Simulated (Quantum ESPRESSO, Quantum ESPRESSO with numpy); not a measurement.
# Calculated records

```json
{"subject": "Zn2SeS ([001] superlattice of 2 + 2 monolayers, cell built by hand): band edges, effective masses and transport", "lattice_ang": [[3.8846, 0.0, 0.0], [0.0, 3.8846, 0.0], [0.0, 0.0, 10.9596]], "atoms": [["Zn", 0.0, 0.0, 0.7363], ["Se", 0.0, 0.5, 0.8683], ["Zn", 0.5, 0.5, 0.0], ["Se", 0.5, 0.0, 0.1317], ["Zn", 0.0, 0.0, 0.2637], ["S", 0.0, 0.5, 0.3818], ["Zn", 0.5, 0.5, 0.5], ["S", 0.5, 0.0, 0.6182]], "method": "DFT PBEsol, scalar-relativistic, plane waves, GBRV ultrasoft pseudopotentials", "program": "Quantum ESPRESSO 7.5 and Quantum ESPRESSO with numpy post-processing", "settings_of_one_run": "cutoff 45 Ry, 6×6×2 k-mesh, fixed occupations, SCF threshold 1.00e-11 Ry", "cost": "6 runs, 20 min in all on 4 MPI ranks of Arm Neoverse V2, shared host (the runs of this entry)", "notes": "The structure was built from a prototype and need not be the compound’s stable phase. Semilocal functionals usually give gaps that are too small, and light masses that are too light along with them. Spin–orbit coupling is left out, which can shift and split bands of the heavier elements. The cell was built by hand with ideal stacking and relaxed free-standing, without a substrate.", "results": {"gap": "1.565 eV, direct", "valence_band_maximum": "Γ", "conduction_band_minimum": "Γ", "electron_masses_m": "0.125, 0.125, 0.127", "hole_masses_along_100_from_the_top_branch_down_m": "3.95, 0.113, 0.626", "hole_masses_along_001_from_the_top_branch_down_m": "0.705, 0.705, 0.136", "seebeck_coefficient_at_300_k_p_type_1e19_cm_minus3_x_y_z": "369, 369, 345 µV/K"}}
```

[Launcher and loader lines and one remark on files are left out of these logs.]

[Logs are printed without paths, hosts, clocks, repeated set-up lines and the standing remarks that a program may print on its own settings, such as how far it seeks lower states.]

[Hosts, paths, dates, database ids (printed as entryN), source tags and the programs' standing remarks are cut or masked in the printed files.]
